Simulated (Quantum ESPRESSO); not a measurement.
## Grüneisen parameters and expansion of CdF2 (Fm-3m)

Wanted: mode Grüneisen parameters of CdF2 and a free-energy fit over volumes.

Main program and level: Quantum ESPRESSO 7.5; DFT LDA, scalar-relativistic, plane waves, GBRV ultrasoft pseudopotentials.

## (1) Starting point

Symmetry: Fm-3m, No. 225, cubic system. The conventional cell has a = 5.388 Å, b = 5.388 Å, c = 5.388 Å, α = 90.00°, β = 90.00°, γ = 90.00°. Nearest to Cd lie 8 F at 2.33 Å. Nearest to F lie 4 Cd at 2.33 Å. Farther neighbours and most contacts between anions are not listed.

## (2) Probe on a coarse mesh

Before spending time, one coarse run tells the gap and the pressure of the starting cell.

File probe.in:

```
&CONTROL
  calculation = 'scf'
  prefix      = 'x'
  outdir      = './tmp'
  pseudo_dir  = './pseudo'
  tprnfor     = .true.
  tstress     = .true.
  verbosity   = 'high'
/
&SYSTEM
  ibrav       = 0
  nat         = 3
  ntyp        = 2
  ecutwfc     = 45.0
  ecutrho     = 270.0
  occupations = 'smearing'
  smearing    = 'gaussian'
  degauss     = 0.01
/
&ELECTRONS
  conv_thr         = 1.0d-07
  mixing_beta      = 0.7
  electron_maxstep = 100
/
ATOMIC_SPECIES
 Cd    112.4140  Cd.upf
 F      18.9984  F.upf
CELL_PARAMETERS angstrom
     0.000000000    2.694000000    2.694000000
     2.694000000    0.000000000    2.694000000
     2.694000000    2.694000000    0.000000000
ATOMIC_POSITIONS crystal
 Cd     0.000000000   0.000000000   0.000000000
 F      0.250000000   0.250000000   0.250000000
 F      0.750000000   0.750000000   0.750000000
K_POINTS automatic
 6 6 6 0 0 0
```

Run with:

```sh
OMP_NUM_THREADS=1 mpirun -n 8 pw.x -nk 8 -in probe.in > probe.out
```

Log:

```text
Program PWSCF v.7.5

     This program is part of the open-source Quantum ESPRESSO suite
     for quantum simulation of materials; please cite
         "P. Giannozzi et al., J. Phys.:Condens. Matter 21 395502 (2009);
         "P. Giannozzi et al., J. Phys.:Condens. Matter 29 465901 (2017);
         "P. Giannozzi et al., J. Chem. Phys. 152 154105 (2020);
     in publications or presentations arising from this work. More details at

     Message from routine setup:
     using ibrav=0 with symmetry is DISCOURAGED, use correct ibrav instead

     G-vector sticks info
     --------------------
     sticks:   dense  smooth     PW     G-vecs:    dense   smooth      PW
     Sum         955     649    199                19795    10849    1837

     Using Slab Decomposition

     bravais-lattice index     =            0
     lattice parameter (alat)  =       7.1997  a.u.
     unit-cell volume          =     263.8878 (a.u.)^3
     number of atoms/cell      =            3
     number of atomic types    =            2
     number of electrons       =        26.00
     number of Kohn-Sham states=           17
     kinetic-energy cutoff     =      45.0000  Ry
     charge density cutoff     =     270.0000  Ry
     scf convergence threshold =      1.0E-07
     mixing beta               =       0.7000
     number of iterations used =            8  plain     mixing
     Exchange-correlation=  SLA  PZ   NOGX NOGC
                           (   1   1   0   0   0   0   0)

     celldm(1)=   7.199651  celldm(2)=   0.000000  celldm(3)=   0.000000
     celldm(4)=   0.000000  celldm(5)=   0.000000  celldm(6)=   0.000000

     crystal axes: (cart. coord. in units of alat)
               a(1) = (   0.000000   0.707107   0.707107 )
               a(2) = (   0.707107   0.000000   0.707107 )
               a(3) = (   0.707107   0.707107   0.000000 )

     reciprocal axes: (cart. coord. in units 2 pi/alat)
               b(1) = ( -0.707107  0.707107  0.707107 )
               b(2) = (  0.707107 -0.707107  0.707107 )
               b(3) = (  0.707107  0.707107 -0.707107 )

     PseudoPot. # 1 for Cd read from file:
     ./pseudo/Cd.upf
     Pseudo is Ultrasoft + core correction, Zval = 12.0
     Using radial grid of  889 points,  6 beta functions with:
                l(1) =   0
                l(2) =   0
                l(3) =   1
                l(4) =   1
                l(5) =   2
                l(6) =   2
     Q(r) pseudized with  6 coefficients,  rinner =    1.000   1.000   1.000
                                                       1.000   1.000

     PseudoPot. # 2 for F  read from file:
     ./pseudo/F.upf
     Pseudo is Ultrasoft, Zval =  7.0
     Using radial grid of  799 points,  4 beta functions with:
                l(1) =   0
                l(2) =   0
                l(3) =   1
                l(4) =   1
     Q(r) pseudized with  8 coefficients,  rinner =    0.950   0.950   0.950

     atomic species   valence    mass     pseudopotential
     Cd               12.00   112.41400     Cd( 1.00)
     F                 7.00    18.99840     F ( 1.00)

     48 Sym. Ops., with inversion, found

                                    s                        frac. trans.

      isym =  1     identity

 cryst.   s( 1) = (     1          0          0      )
                  (     0          1          0      )
                  (     0          0          1      )

 cart.    s( 1) = (  1.0000000 -0.0000000  0.0000000 )
                  ( -0.0000000  1.0000000  0.0000000 )
                  ( -0.0000000  0.0000000  1.0000000 )

      isym =  2     180 deg rotation - cart. axis [0,0,1]

 cryst.   s( 2) = (     0          1         -1      )
                  (     1          0         -1      )
                  (     0          0         -1      )

 cart.    s( 2) = ( -1.0000000  0.0000000  0.0000000 )
                  (  0.0000000 -1.0000000  0.0000000 )
                  (  0.0000000 -0.0000000  1.0000000 )

      isym =  3     180 deg rotation - cart. axis [0,1,0]

 cryst.   s( 3) = (     0         -1          1      )
                  (     0         -1          0      )
                  (     1         -1          0      )

 cart.    s( 3) = ( -1.0000000 -0.0000000 -0.0000000 )
                  (  0.0000000  1.0000000 -0.0000000 )
                  (  0.0000000  0.0000000 -1.0000000 )

      isym =  4     180 deg rotation - cart. axis [1,0,0]

 cryst.   s( 4) = (    -1          0          0      )
                  (    -1          0          1      )
                  (    -1          1          0      )

 cart.    s( 4) = (  1.0000000  0.0000000 -0.0000000 )
                  ( -0.0000000 -1.0000000 -0.0000000 )
                  ( -0.0000000 -0.0000000 -1.0000000 )

      isym =  5     180 deg rotation - cart. axis [1,1,0]

 cryst.   s( 5) = (    -1          0          1      )
[...]
cart.    s( 5) = ( -0.0000000  1.0000000 -0.0000000 )
[...]
isym =  6     180 deg rotation - cart. axis [1,-1,0]

 cryst.   s( 6) = (     0         -1          0      )
[...]
cart.    s( 6) = (  0.0000000 -1.0000000 -0.0000000 )
[...]
isym =  7      90 deg rotation - cart. axis [0,0,-1]

 cryst.   s( 7) = (     0          1          0      )
[...]
cart.    s( 7) = (  0.0000000  1.0000000  0.0000000 )
[...]
isym =  8      90 deg rotation - cart. axis [0,0,1]

 cryst.   s( 8) = (     1          0         -1      )
[...]
cart.    s( 8) = ( -0.0000000 -1.0000000  0.0000000 )
[...]
isym =  9     180 deg rotation - cart. axis [1,0,1]

 cryst.   s( 9) = (    -1          1          0      )
[...]
cart.    s( 9) = (  0.0000000  0.0000000  1.0000000 )
[...]
isym = 10     180 deg rotation - cart. axis [-1,0,1]

 cryst.   s(10) = (     0          0         -1      )
[...]
cart.    s(10) = ( -0.0000000  0.0000000 -1.0000000 )
[...]
isym = 11      90 deg rotation - cart. axis [0,1,0]

 cryst.   s(11) = (     0          0          1      )
[...]
cart.    s(11) = ( -0.0000000 -0.0000000  1.0000000 )
[...]
isym = 12      90 deg rotation - cart. axis [0,-1,0]

 cryst.   s(12) = (     1         -1          0      )
[...]
cart.    s(12) = (  0.0000000 -0.0000000 -1.0000000 )
[...]
isym = 13     180 deg rotation - cart. axis [0,1,1]

[...]
1.9633   2.4240   2.4240   3.9808   3.9808  11.2526  13.1120  18.4547
    18.4547

     occupation numbers
     1.0000   1.0000   1.0000   1.0000   1.0000   1.0000   1.0000   1.0000
     1.0000   1.0000   1.0000   1.0000   1.0000   0.0000   0.0000   0.0000
     0.0000

          k = 0.2357 0.0000-0.0000 (  1335 PWs)   bands (ev):

[...]
17.0843

     occupation numbers
[...]
0.0000

          k = 0.3536 0.1179-0.1179 (  1338 PWs)   bands (ev):

[...]
17.7007

     occupation numbers
[...]
0.0000

          k =-0.2357-0.4714 0.4714 (  1348 PWs)   bands (ev):

[...]
18.3597

     occupation numbers
[...]
0.0000

          k =-0.1179-0.3536 0.3536 (  1347 PWs)   bands (ev):

[...]
18.4311

     occupation numbers
[...]
0.0000

          k = 0.0000-0.2357 0.2357 (  1354 PWs)   bands (ev):

[...]
occupation numbers
[...]
k = 0.4714 0.0000-0.0000 (  1347 PWs)   bands (ev):

[...]
occupation numbers
[...]
k =-0.1179-0.5893 0.5893 (  1343 PWs)   bands (ev):

[...]
occupation numbers
[...]
k =-0.0000-0.4714 0.4714 (  1316 PWs)   bands (ev):

[...]
occupation numbers
[...]
k =-0.7071 0.0000 0.0000 (  1362 PWs)   bands (ev):

[...]
18.2455

     occupation numbers
[...]
0.0000

          k =-0.2357-0.4714 0.7071 (  1348 PWs)   bands (ev):

[...]
17.6509

     occupation numbers
[...]
0.0000

          k =-0.1179-0.3536 0.5893 (  1338 PWs)   bands (ev):

   -15.5077 -15.4898  -0.7424  -0.5171  -0.1696  -0.0591   0.0990   0.8430
     1.8951   2.5698   2.8155   3.7999   4.2293  11.8478  14.2801  16.3132
    17.1472

     occupation numbers
     1.0000   1.0000   1.0000   1.0000   1.0000   1.0000   1.0000   1.0000
     1.0000   1.0000   1.0000   1.0000   1.0000   0.0000   0.0000   0.0000
     0.0000

          k =-0.7071 0.2357 0.0000 (  1336 PWs)   bands (ev):

   -15.5644 -15.4184  -0.8485  -0.2416  -0.1823  -0.1344   0.0438   0.8531
     1.6711   2.0770   3.4847   3.7259   4.3302  12.1087  14.6776  15.5025
    16.8251

     occupation numbers
     1.0000   1.0000   1.0000   1.0000   1.0000   1.0000   1.0000   1.0000
     1.0000   1.0000   1.0000   1.0000   1.0000   0.0000   0.0000   0.0000
     0.0000

     the Fermi energy is     5.8737 ev

!    total energy              =    -211.79043244 Ry
     estimated scf accuracy    <          3.3E-10 Ry
     smearing contrib. (-TS)   =      -0.00000000 Ry
     internal energy E=F+TS    =    -211.79043244 Ry

     The total energy is F=E-TS. E is the sum of the following terms:
     one-electron contribution =     -60.17898078 Ry
     hartree contribution      =      51.65876342 Ry
     xc contribution           =     -57.34567743 Ry
     ewald contribution        =    -145.92453765 Ry

     convergence has been achieved in   7 iterations

     negative rho (up, down):  2.093E-02 0.000E+00

     Forces acting on atoms (cartesian axes, Ry/au):

     atom    1 type  1   force =     0.00000000    0.00000000    0.00000000
     atom    2 type  2   force =     0.00000000   -0.00000000   -0.00000000
     atom    3 type  2   force =    -0.00000000    0.00000000    0.00000000
     The non-local contrib.  to forces
     atom    1 type  1   force =    -0.00000000    0.00000000    0.00000000
     atom    2 type  2   force =    -0.00000000   -0.00000000   -0.00000000
     atom    3 type  2   force =     0.00000000    0.00000000   -0.00000000
     The ionic contribution  to forces
     atom    1 type  1   force =    -0.00000000   -0.00000000   -0.00000000
     atom    2 type  2   force =     0.00000000    0.00000000   -0.00000000
     atom    3 type  2   force =    -0.00000000    0.00000000   -0.00000000
     The local contribution  to forces
     atom    1 type  1   force =     0.00000000    0.00000000   -0.00000000
     atom    2 type  2   force =     0.00000000    0.00000000    0.00000000
     atom    3 type  2   force =     0.00000000    0.00000000    0.00000000
     The core correction contribution to forces
     atom    1 type  1   force =     0.00000000    0.00000000   -0.00000000
     atom    2 type  2   force =     0.00000000    0.00000000    0.00000000
     atom    3 type  2   force =     0.00000000    0.00000000    0.00000000
     The Hubbard contrib.    to forces
     atom    1 type  1   force =     0.00000000    0.00000000    0.00000000
     atom    2 type  2   force =     0.00000000    0.00000000    0.00000000
     atom    3 type  2   force =     0.00000000    0.00000000    0.00000000
     The SCF correction term to forces
     atom    1 type  1   force =    -0.00000000    0.00000000    0.00000000
     atom    2 type  2   force =    -0.00000000    0.00000000    0.00000000
     atom    3 type  2   force =    -0.00000000   -0.00000000    0.00000000

     Total force =     0.000000     Total SCF correction =     0.000000

     Computing stress (Cartesian axis) and pressure

     negative rho (up, down):  2.093E-02 0.000E+00
          total   stress  (Ry/bohr**3)                   (kbar)     P=      -50.88
  -0.00034584  -0.00000000   0.00000000          -50.88       -0.00        0.00
  -0.00000000  -0.00034584  -0.00000000           -0.00      -50.88       -0.00
   0.00000000  -0.00000000  -0.00034584            0.00       -0.00      -50.88

     kinetic stress (kbar)  23615.93      0.00      0.00
                                0.00  23615.93      0.00
                                0.00      0.00  23615.93

     local   stress (kbar)   1817.11     -0.00      0.00
                               -0.00   1817.11      0.00
                                0.00      0.00   1817.11

     nonloc. stress (kbar)   -904.23     -0.00     -0.00
                               -0.00   -904.23      0.00
                               -0.00      0.00   -904.23

     hartree stress (kbar)   9599.11      0.00      0.00
                                0.00   9599.11      0.00
                                0.00      0.00   9599.11

     exc-cor stress (kbar)   6629.09      0.00      0.00
                                0.00   6629.09      0.00
                                0.00      0.00   6629.09

     corecor stress (kbar) -13692.52      0.00     -0.00
                                0.00 -13692.52     -0.00
                               -0.00     -0.00 -13692.52

     ewald   stress (kbar) -27115.36      0.00      0.00
                                0.00 -27115.36      0.00
                                0.00      0.00 -27115.36

     hubbard stress (kbar)      0.00      0.00      0.00
                                0.00      0.00      0.00
                                0.00      0.00      0.00

     DFT-D   stress (kbar)      0.00      0.00      0.00
[...]
XDM     stress (kbar)      0.00      0.00      0.00
[...]
dft-nl  stress (kbar)      0.00      0.00      0.00
                                0.00      0.00      0.00
                                0.00      0.00      0.00

     TS-vdW  stress (kbar)      0.00      0.00      0.00
                                0.00      0.00      0.00
                                0.00      0.00      0.00

     MDB     stress (kbar)      0.00      0.00      0.00
                                0.00      0.00      0.00
                                0.00      0.00      0.00

     3D-RISM stress (kbar)      0.00      0.00      0.00
                                0.00      0.00      0.00
                                0.00      0.00      0.00

     Writing all to output data dir ./tmp/x.save/ :
     XML data file, charge density, pseudopotentials, collected wavefunctions

   JOB DONE.
```

The job ended after 2.5 s (8 MPI ranks of Arm Neoverse N1, shared host; 19 s of CPU time).

This step gave:

* volume per atom: 13.03 Å³
* pressure: -5.088 GPa
* gap on the k-mesh: 2.776 eV

The start is under -5.1 GPa at this level and looks like an insulator or semiconductor on this mesh.

[end of part 1 of 9]

[Logs are printed without paths, hosts, clocks, repeated set-up lines and the standing remarks that a program may print on its own settings, such as how far it seeks lower states.]

[Hosts, paths, dates, database ids (printed as entryN), source tags and the programs' standing remarks are cut or masked in the printed files.]

[A step with changed settings may run another functional than the one named; its input shows which.]

[Of the runs on displaced cells, only some may be shown.]
